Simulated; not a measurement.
# From PBEsol to G0W0: Ti2CO2/Ti2CO2 (MXene bilayer)

Aim: the quasiparticle gap of Ti2CO2/Ti2CO2 (MXene bilayer), starting from PBEsol.

Method: PBEsol, then G0W0 on it, plane waves, PAW.

**1. The starting structure**

The cell holds 10 atoms: 2 C, 4 Ti and 4 O. Cell: a = 3.030 Å, b = 3.030 Å, c = 50.600 Å, α = 90.0°, β = 90.0°, γ = 120.0°. Regions: layer 1 (Ti2CO2), 5 atoms (1 C, 2 Ti and 2 O); layer 2 (Ti2CO2), 5 atoms (1 C, 2 Ti and 2 O). Vacuum lies along c.

The start is a generated structure, not a measured one. At the settings of the band run the largest force is still 0.09 eV/Å. The Coulomb interaction is cut off across the vacuum.

The logs state that the PAW files were generated under PBE.

**2. Relaxing the structure**

The structure is relaxed first.

This step: DFT, PBEsol-D3(BJ), plane waves, PAW; PAW set soft_1.

The input, input.yaml:

```yaml
crystal:
  lattice:
    - [3.03, 0.0, 0.0]
    - [-1.515, 2.6240569735, 0.0]
    - [0.0, 0.0, 50.6]
  atoms:
    - { symbol: C, position: [0.0, 0.0, 0.4288537549] }
    - { symbol: Ti, position: [0.3333333333, 0.6666666667, 0.4545454545] }
    - { symbol: Ti, position: [0.6666666667, 0.3333333333, 0.4031620553] }
    - { symbol: O, position: [0.6666666667, 0.3333333333, 0.4733201581] }
    - { symbol: O, position: [0.3333333333, 0.6666666667, 0.3843873518] }
    - { symbol: C, position: [0.3333333333, 0.6666666667, 0.5711462451] }
    - { symbol: Ti, position: [0.6666666667, 0.3333333333, 0.5968379447] }
    - { symbol: Ti, position: [0.0, 0.0, 0.5454545455] }
    - { symbol: O, position: [0.0, 0.0, 0.6156126482] }
    - { symbol: O, position: [0.6666666667, 0.3333333333, 0.5266798419] }
  periodic: [true, true, false]
kpoints:
  mp_grid: { grid: [9, 9, 1] }
hamiltonian:
  xc: pbesol
  dispersion: d3bj
  pseudopotentials: { kind: paw, paw: { folder: soft_1 }, xc_functional: pbe }
scf:
  occupations: { method: fermi_dirac, width: 0.02 }
relax:
  f_tol: 0.01
  max_steps: 100
  cell: {}
```

Started as:

```console
> dft run input.yaml --threads 4 --pin off --max-ram 17510MiB --backend cpu --events-out ev --progress --plain --runs-dir out
```

Numbers of over 12 decimals in the logs are rounded to 6 here.

Output:

```text
Engine: dft, aarch64-unknown-linux-gnu
Pseudopotentials: kind: paw
Pseudopotential: C, paw, valence charge 4, recommended cutoff 420 eV (normal), soft_1/C.paw
Pseudopotential: Ti, paw, valence charge 12, recommended cutoff 420 eV (normal), soft_1/Ti.paw
Pseudopotential: O, paw, valence charge 6, recommended cutoff 420 eV (normal), soft_1/O.paw
Functional definition: PBEsol
  exchange = pbesol_x
  correlation = pbesol_c
Crystal: 10 atoms, lattice volume = 402.315 Å³
Basis set: ecut = 420 eV, 7777 PW (Γ), exchange–correlation on 48×48×720 points (8 copies of the dense FFT grid, shifted against one another)
Bands: 50, of which v1, the nominal top of the filled ones, is band 40 counted from 1 (39 counted from 0)
Symmetry: 12 space group operations
Space group: P-3m1 (ITA 164), of the structure as read, at distance tolerance 7.4e-5 Å
k-points: 12 of 81
Non-local potential: C, projectors of the file, l = 0: 2, l = 1: 2, l = 2: 1
Non-local potential: Ti, projectors of the file, l = 0: 3, l = 1: 2, l = 2: 3, l = 3: 1
Non-local potential: O, projectors of the file, l = 0: 2, l = 1: 2, l = 2: 1
PAW form: soft (Blöchl's): semilocal exchange-correlation on the pseudo side does not see the compensation charge
PAW frozen core: C, regenerated for the run's functional, and the local potential with it (the file was generated under x = pbe(κ = 0.804, μ = 0.219515), c = pbe(β = 0.066725))
PAW frozen core: Ti, regenerated for the run's functional, and the local potential with it (the file was generated under x = pbe(κ = 0.804, μ = 0.219515), c = pbe(β = 0.066725))
PAW frozen core: O, regenerated for the run's functional, and the local potential with it (the file was generated under x = pbe(κ = 0.804, μ = 0.219515), c = pbe(β = 0.066725))
PAW one-centre angular grid: C, 110 points (default); XC on 64 Gauss nodes
PAW one-centre angular grid: Ti, 590 points (default); XC on 64 Gauss nodes
PAW one-centre angular grid: O, 110 points (default); XC on 64 Gauss nodes
Initial density: superposition of atomic densities (neutral atoms: chi_scale 0, normalization atom)
Initial wavefunctions: pseudopotential atomic-orbital guess
Functional: x = pbesol(κ = 0.804, μ = 0.123457), c = pbesol(β = 0.046)
SCF iter   1: F=—  HF=-12658.475631 eV  |F-HF|=—  |Δ(HF+E_count)|=         —  Δρ=1.08e-1  dr2=5.71e1  ethr=3.10e-3  ⟨swp⟩=9.2  Hψ=3369  notcnv=0
preconditioner: auto → Resta (q_TF=auto, 2.084 Å⁻¹)  ε∞=2.4  [insulator: Δε(μ)=2.647 eV  Ē_g=10.955 eV  σ=0.020 eV  W_gap=1.00  n_scr=32 (ndim 8)  ℏωp=12.8 eV  f_vac=0.704  D(μ)=0.00/eV (n_scr^D=0)  ε∞_Penn≈2.4  vacuum switching on, ρ_ref=8.7e-3 e/Å³]
SCF iter   2: F=—  HF=-12652.315502 eV  |F-HF|=—  |Δ(HF+E_count)|=    6.16e0  Δρ=1.16e-1  dr2=6.00e1  ethr=3.10e-3  ⟨swp⟩=5.9  Hψ=2058  notcnv=0  defer=43
preconditioner: auto → LDOS  [metal: Δε(μ)=0.011 eV  Ē_g=7.259 eV  σ=0.020 eV  W_gap=0.13  n_scr=32 (ndim 8)  ℏωp=12.8 eV  f_vac=0.707  D(μ)=4.39/eV (n_scr^D=22)  β→1.0]
SCF iter   3: F=—  HF=-12645.829097 eV  |F-HF|=—  |Δ(HF+E_count)|=    6.49e0  Δρ=2.35e-2  dr2=3.01e0  ethr=3.10e-3  ⟨swp⟩=4.9  Hψ=1850  notcnv=0  defer=37
SCF iter   4: F=—  HF=-12645.302784 eV  |F-HF|=—  |Δ(HF+E_count)|=   5.26e-1  Δρ=9.29e-3  dr2=4.49e-1  ethr=3.10e-3  ⟨swp⟩=3.0  Hψ=1106  notcnv=0  defer=46
SCF iter   5: F=—  HF=-12645.302750 eV  |F-HF|=—  |Δ(HF+E_count)|=   3.44e-5  Δρ=6.97e-3  dr2=2.56e-1  ethr=5.61e-4  ⟨swp⟩=3.9  Hψ=1415  notcnv=0  defer=48
SCF iter   6: F=—  HF=-12645.261677 eV  |F-HF|=—  |Δ(HF+E_count)|=   4.11e-2  Δρ=3.62e-3  dr2=5.62e-2  ethr=3.20e-4  ⟨swp⟩=3.1  Hψ=1022  notcnv=0  defer=42
SCF iter   7: F=—  HF=-12645.252529 eV  |F-HF|=—  |Δ(HF+E_count)|=   9.15e-3  Δρ=1.13e-3  dr2=6.61e-3  ethr=7.02e-5  ⟨swp⟩=3.7  Hψ=1346  notcnv=0  defer=42
SCF iter   8: F=—  HF=-12645.251582 eV  |F-HF|=—  |Δ(HF+E_count)|=   9.47e-4  Δρ=4.42e-4  dr2=5.58e-4  ethr=8.26e-6  ⟨swp⟩=3.2  Hψ=1211  notcnv=0  defer=42
SCF iter   9: F=—  HF=-12645.251390 eV  |F-HF|=—  |Δ(HF+E_count)|=   1.92e-4  Δρ=1.61e-4  dr2=5.42e-5  ethr=6.97e-7  ⟨swp⟩=3.9  Hψ=1497  notcnv=0  defer=42
SCF iter  10: F=—  HF=-12645.251422 eV  |F-HF|=—  |Δ(HF+E_count)|=   3.24e-5  Δρ=5.05e-5  dr2=8.37e-6  ethr=6.77e-8  ⟨swp⟩=2.8  Hψ=1233  notcnv=0  defer=42
SCF iter  11: F=—  HF=-12645.251421 eV  |F-HF|=—  |Δ(HF+E_count)|=   1.64e-6  Δρ=9.07e-6  dr2=4.35e-7  ethr=1.05e-8  ⟨swp⟩=3.8  Hψ=1446  notcnv=0  defer=42
SCF iter  12: F=-12645.251421 eV  HF=-12645.251421 eV  |F-HF|=1.80e-8  |Δ(HF+E_count)|=   2.64e-7  Δρ=3.28e-6  dr2=9.78e-8  ethr=1.25e-10  ⟨swp⟩=7.2  Hψ=2752  notcnv=0
SCF 1 converged in 12 iterations: F = -12645.251421 eV  dr2 = 9.78e-8
  greatest PAW one-centre occupation: 0.998 electrons in one spin orbital (limit 2), on the Ti atom at site 6 (counted from 0), in its partial waves of l = 0
relax step   1: F+E_penalty+E_count = -12645.25142082 eV  Δ(F+E_penalty+E_count) = +0.000e0 eV  max|allowed force component| = 1.112e0 eV/Å  Δτ_max = 0.0000 Å  P = -17.553 N/m  Ω = 402.315 Å³  fix = [c, alpha, beta]  reactions: c +0.000 N/m  (12 SCF iters, dr2 threshold 1.00e-7 eV, accepted)
[... from here on, the SCF cycles and remarks between the steps are left out ...]
relax step   2: F+E_penalty+E_count = -12645.47416484 eV  Δ(F+E_penalty+E_count) = -2.227e-1 eV  max|allowed force component| = 4.073e-1 eV/Å  Δτ_max = 0.0738 Å  P = -4.978 N/m  Ω = 393.301 Å³  energy of the carried Pulay correction = +5.474e-3 eV  fix = [c, alpha, beta]  reactions: c -0.000 N/m  (8 SCF iters, dr2 threshold 1.00e-6 eV, accepted)
relax step   3: F+E_penalty+E_count = -12645.49296038 eV  Δ(F+E_penalty+E_count) = -1.880e-2 eV  max|allowed force component| = 1.487e-1 eV/Å  Δτ_max = 0.0768 Å  P = +2.254 N/m  Ω = 387.538 Å³  energy of the carried Pulay correction = +9.039e-3 eV  fix = [c, alpha, beta]  reactions: c +0.000 N/m  (8 SCF iters, dr2 threshold 1.00e-6 eV, accepted)
relax step   4: F+E_penalty+E_count = -12645.49756129 eV  Δ(F+E_penalty+E_count) = -4.601e-3 eV  max|allowed force component| = 4.986e-2 eV/Å  Δτ_max = 0.0251 Å  P = -0.371 N/m  Ω = 390.553 Å³  energy of the carried Pulay correction = +7.168e-3 eV  fix = [c, alpha, beta]  reactions: c -0.000 N/m  (8 SCF iters, dr2 threshold 1.00e-6 eV, accepted)
relax step   5: F+E_penalty+E_count = -12645.49836980 eV  Δ(F+E_penalty+E_count) = -8.085e-4 eV  max|allowed force component| = 9.913e-3 eV/Å  Δτ_max = 0.0145 Å  P = +0.008 N/m  Ω = 390.031 Å³  energy of the carried Pulay correction = +7.491e-3 eV  fix = [c, alpha, beta]  reactions: c +0.000 N/m  (8 SCF iters, dr2 threshold 1.55e-7 eV, accepted)
relax step   6: F+E_penalty+E_count = -12645.49230347 eV  Δ(F+E_penalty+E_count) = +6.066e-3 eV  max|allowed force component| = 9.062e-3 eV/Å  Δτ_max = 0.0000 Å  P = -0.169 N/m  Ω = 390.031 Å³  fix = [c, alpha, beta]  reactions: c -0.000 N/m  stress off target by 1.69e-1 N/m on what of the cell is left free  SCF on the basis re-selected at this cell (its energy is not comparable with the rows above)  (11 SCF iters)
relax step   7: F+E_penalty+E_count = -12645.49244040 eV  Δ(F+E_penalty+E_count) = -1.369e-4 eV  max|allowed force component| = 8.886e-4 eV/Å  Δτ_max = 0.0012 Å  P = +0.006 N/m  Ω = 389.844 Å³  energy of the carried Pulay correction = +1.106e-4 eV  fix = [c, alpha, beta]  reactions: c +0.000 N/m  (6 SCF iters, dr2 threshold 1.52e-8 eV, accepted)
relax step   8: F+E_penalty+E_count = -12645.49231595 eV  Δ(F+E_penalty+E_count) = +1.245e-4 eV  max|allowed force component| = 8.743e-4 eV/Å  Δτ_max = 0.0000 Å  P = +0.005 N/m  Ω = 389.844 Å³  fix = [c, alpha, beta]  reactions: c +0.000 N/m  stress off target by 4.52e-3 N/m on what of the cell is left free  SCF on the basis re-selected at this cell (its energy is not comparable with the rows above)  (7 SCF iters)
basis re-selected at this cell: Δ(F+E_penalty+E_count) = +1.245e-4 eV, ΔP = -0.001 N/m vs the last step (what re-selecting the basis moved, of the pressure what is left beyond the Pulay correction that the steps carried, after the strain that the cell walked since its last selection, with what the two solves' SCF thresholds leave and, on support functions, any second-order correction that the steps lacked; it is no m [...]
SCF converged after 7 iterations
Free energy (F): -12645.492316 eV
Harris-Foulkes:  -12645.492316 eV  (|F-HF|=4.11e-10)
Internal energy: -12645.492222 eV  (E = F + TS)
E sigma→0 (E₀):  -12645.492269 eV
Entropy (-TS):   -0.000094 eV (-0.009 meV/atom)
Fermi energy:    -5.711088 eV
--- Per-component energies (eV) ---
  E_band       = -2071.243197
  E_kinetic    = 1967.956461
  E_local      = -615143.334586  (includes V_loc(G=0)·N_el)
  E_nonlocal   = 496.968602
  E_hartree    = 306272.207807
  E_xc         = -842.835203
  E_vxc        = -1065.903775  (∫ρ·V_xc dr)
  E_paw        = -4881.667725  (= ΣΔE_a)
  E_vpaw       = -871.349994  (= ΣTr[D̂ρ^β])
  E_aug_tail   = 0.002872  (compensation charges beyond the density's cutoff)
  E_ewald      = 299486.714485
  E_disp       = -2.245826  (pairwise vdW)
  E_core_change = 0.740891  (= ΣΔE_core)
  E_smearing   = -0.000094  (= −TS)
  E_closure    = 0.000000  (closes the sum)
  Σ components = -12645.492316   (vs F -12645.492316, Δ=0.00e0)
--- Forces (eV/Å), atoms counted from 1 ---
  atom   1  C     -0.00000000     0.00000000     0.00000359
  atom   2  Ti    -0.00000000    -0.00000000    -0.00006754
  atom   3  Ti     0.00000000     0.00000000     0.00031552
  atom   4  O      0.00000000    -0.00000000     0.00071719
  atom   5  O     -0.00000000     0.00000000    -0.00087433
  atom   6  C      0.00000000     0.00000000    -0.00000359
  atom   7  Ti    -0.00000000    -0.00000000    -0.00031552
  atom   8  Ti     0.00000000     0.00000000     0.00006754
  atom   9  O      0.00000000    -0.00000000     0.00087433
  atom  10  O      0.00000000     0.00000000    -0.00071719
  max |Σ_I F_I| component: 2.31e-18 eV/Å
--- 2D stress c σ (N/m, compression-positive) ---
        0.004525      -0.000000      -0.000000
       -0.000000       0.004525      -0.000000
       -0.000000      -0.000000       0.000000
  P = ½ c Tr σ = 0.0045 N/m
--- Relaxed structure (6 steps of the walk, 6 accepted, 2 SCFs on fresh bases) ---
  F+E_penalty+E_count = -12645.49231595 eV   max|allowed force component| = 8.743e-4 eV/Å   (the final SCF, on the basis selected at the relaxed cell)
  cell:  # Å, volume = 389.8443 Å³
    - [2.982669, 0.0, 0]
    - [-1.491334, 2.583067, 0]
    - [0, 0, 50.6]
  atoms:
    - { symbol: C, position: [5.921189466277703e-18, 1.1102230246493903e-17, 0.429018] }
    - { symbol: Ti, position: [0.333333, 0.666667, 0.454548] }
    - { symbol: Ti, position: [0.666667, 0.333333, 0.403482] }
    - { symbol: O, position: [0.666667, 0.333333, 0.472423] }
    - { symbol: O, position: [0.333333, 0.666667, 0.385504] }
    - { symbol: C, position: [0.333333, 0.666667, 0.570982] }
    - { symbol: Ti, position: [0.666667, 0.333333, 0.596518] }
    - { symbol: Ti, position: [5.921189466277705e-18, 1.1102230246493905e-17, 0.545452] }
    - { symbol: O, position: [5.9211894662777065e-18, 1.1102230246493908e-17, 0.614496] }
    - { symbol: O, position: [0.666667, 0.333333, 0.527577] }
```

Wall time 39 s (4 threads of Arm Neoverse V1, shared host); peak memory 0.97 GiB; 2.5 min of CPU time.

Relaxation path:

| step | energy less that of the first step (eV) | largest force component (eV/Å) | volume (Å³) |
| --- | --- | --- | --- |
| 1 | 0.0000 | 1.1115 | 402.32 |
| 2 | -0.2227 | 0.4073 | 393.30 |
| 3 | -0.2415 | 0.1487 | 387.54 |
| 4 | -0.2461 | 0.0499 | 390.55 |
| 5 | -0.2469 | 0.0099 | 390.03 |
| 6* | -0.2409 | 0.0091 | 390.03 |
| 7 | -0.2410 | 0.0009 | 389.84 |
| 8* | -0.2409 | 0.0009 | 389.84 |

Relaxation steps marked * repeat the geometry before them on a plane-wave basis chosen anew for their cell, so energy and pressure can jump there.

The run keeps the 12 symmetry operations that it works with, so distortions that break them were not tested.

| cell as run | before | after | change |
| --- | --- | --- | --- |
| a (Å) | 3.030 | 2.983 | -1.6 % |
| b (Å) | 3.030 | 2.983 | -1.6 % |

The atoms that moved most (Å, along periodic axes as changes of fractional coordinates times the final cell, across vacuum about the mean position):

| atom | dx | dy | dz | length |
| --- | --- | --- | --- | --- |
| O5 | 0.000 | 0.000 | 0.057 | 0.057 |
| O9 | 0.000 | 0.000 | -0.057 | 0.057 |
| O4 | 0.000 | 0.000 | -0.045 | 0.045 |
| O10 | 0.000 | 0.000 | 0.045 | 0.045 |
| Ti7 | 0.000 | 0.000 | -0.016 | 0.016 |
| Ti3 | 0.000 | 0.000 | 0.016 | 0.016 |
| C6 | 0.000 | 0.000 | -0.008 | 0.008 |
| C1 | 0.000 | 0.000 | 0.008 | 0.008 |

The relaxed structure:

```cif
data_structure
_symmetry_space_group_name_H-M 'P 1'
_symmetry_Int_Tables_number 1
_cell_length_a 2.9827
_cell_length_b 2.9827
_cell_length_c 50.6000
_cell_angle_alpha 90.000
_cell_angle_beta 90.000
_cell_angle_gamma 120.000
_cell_volume 389.84
loop_
_atom_site_label
_atom_site_type_symbol
_atom_site_fract_x
_atom_site_fract_y
_atom_site_fract_z
_atom_site_occupancy
C1 C 0.00000 0.00000 0.42902 1
Ti2 Ti 0.33333 0.66667 0.45455 1
Ti3 Ti 0.66667 0.33333 0.40348 1
O4 O 0.66667 0.33333 0.47242 1
O5 O 0.33333 0.66667 0.38550 1
C6 C 0.33333 0.66667 0.57098 1
Ti7 Ti 0.66667 0.33333 0.59652 1
Ti8 Ti 0.00000 0.00000 0.54545 1
O9 O 0.00000 0.00000 0.61450 1
O10 O 0.66667 0.33333 0.52758 1
```

(Part 1 of 3 ends here.)

[Paths, hosts, dates, memory and timing lines, banners, echoed tables and standing remarks are left out of the program output.]

[Logs are printed without paths, hosts, clocks, repeated set-up lines and the standing remarks that a program may print on its own settings, such as how far it seeks lower states.]

[Runs of the session that timed out or met a known fault of the program may be left out.]

[Cells called generated may have been cut or substituted from an entry of the Crystallography Open Database or the Materials Project.]

[Hosts, paths, dates, database ids (printed as entryN), source tags and the programs' standing remarks are cut or masked in the printed files.]
